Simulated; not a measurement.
Entries from a set of simulations; values are calculated unless marked as measured.

### From HSE06 to G0W0: MoSeS (2H monolayer (Janus))

The cell holds 3 atoms: 1 Mo, 1 S and 1 Se. Its edges and angles: a = 3.252 Å, b = 3.252 Å, c = 29.700 Å, α = 90.0°, β = 90.0°, γ = 120.0°. Vacuum lies along c.

```
Mo S Se
1.0
     3.25159    0.00000    0.00000
    -1.62580    2.81596    0.00000
     0.00000    0.00000   29.70000
Mo S Se
1 1 1
Direct
  0.33333 0.66667 0.50296
  0.66667 0.33333 0.55439
  0.66667 0.33333 0.44561
```

| Item | Value |
| --- | --- |
| method | G0W0 on HSE06, plane waves, PAW; PAW set soft_1 (and 1 further level or step) |
| program | unnamed code |
| settings of one run | cutoff 420 eV, 6×6×1 k-mesh, PAW set soft 1, empty bands 245, screening cutoff 54 eV, screening contour deformation, QP bands (v2, c2) |
| cost | 2 runs, 4.6 min in all on 4 threads of Arm Neoverse V1, shared host (the runs of this entry) |
| notes | In doubt: masses and optical values from hybrid runs of this build are listed as unsure (in some of the runs), which bears on the screening that GW takes from such a start. Values taken over the cell’s volume include its vacuum. The program’s warnings: metallic iterate. The structure was relaxed with PBE. Limits: coarse mesh for a sheet; no spin-orbit coupling. The differences hold parts that these runs do not separate: finite bands, cutoffs and mesh, points of the zone that were not corrected, the start of G0W0, spin-orbit coupling missing from it, static nuclei, no electron-hole attraction, a cell that is not a measured one, and what each experiment reads as the gap. How much each gives is not known from the steps shown. For the G0W0 step: the program’s warnings for this run: metallic iterate. |
| HSE06 gap over mesh and listed points | 2.014 eV, direct, at k = (0.333, 0.333, 0.000) |
| G0W0@HSE06 gap over all 7 irreducible mesh points | 2.472 eV, direct, at k = (0.333, 0.333, 0.000) |
| GW settings | 6×6×1 mesh, 245 empty bands, screening to 54 eV, PAW set soft_1 files |
| known limits | finite bands, screening cutoff and k mesh; no spin-orbit coupling in G0W0 |

Over all 7 irreducible mesh points the G0W0 gap is 2.472 eV, direct, at k = (0.333, 0.333, 0.000). The HSE06 gap of this run on the mesh is 2.013 eV. The two states that bound the G0W0 gap lie that far apart at the start, so the correction of the gap is 2.472 − 2.013 = +0.459 eV. The valence state moves by −5.759 − (−6.072) = +0.313 eV and the conduction state by −3.287 − (−4.059) = +0.772 eV, on the run's own scale; how far single levels stand from their limit in bands is not shown.

[Paths, hosts, dates, memory and timing lines, banners, echoed tables and standing remarks are left out of the program output.]

[Logs are printed without paths, hosts, clocks, repeated set-up lines and the standing remarks that a program may print on its own settings, such as how far it seeks lower states.]

[Runs of the session that timed out or met a known fault of the program may be left out.]

[Cells called generated may have been cut or substituted from an entry of the Crystallography Open Database or the Materials Project.]

[Hosts, paths, dates, database ids (printed as entryN), source tags and the programs' standing remarks are cut or masked in the printed files.]
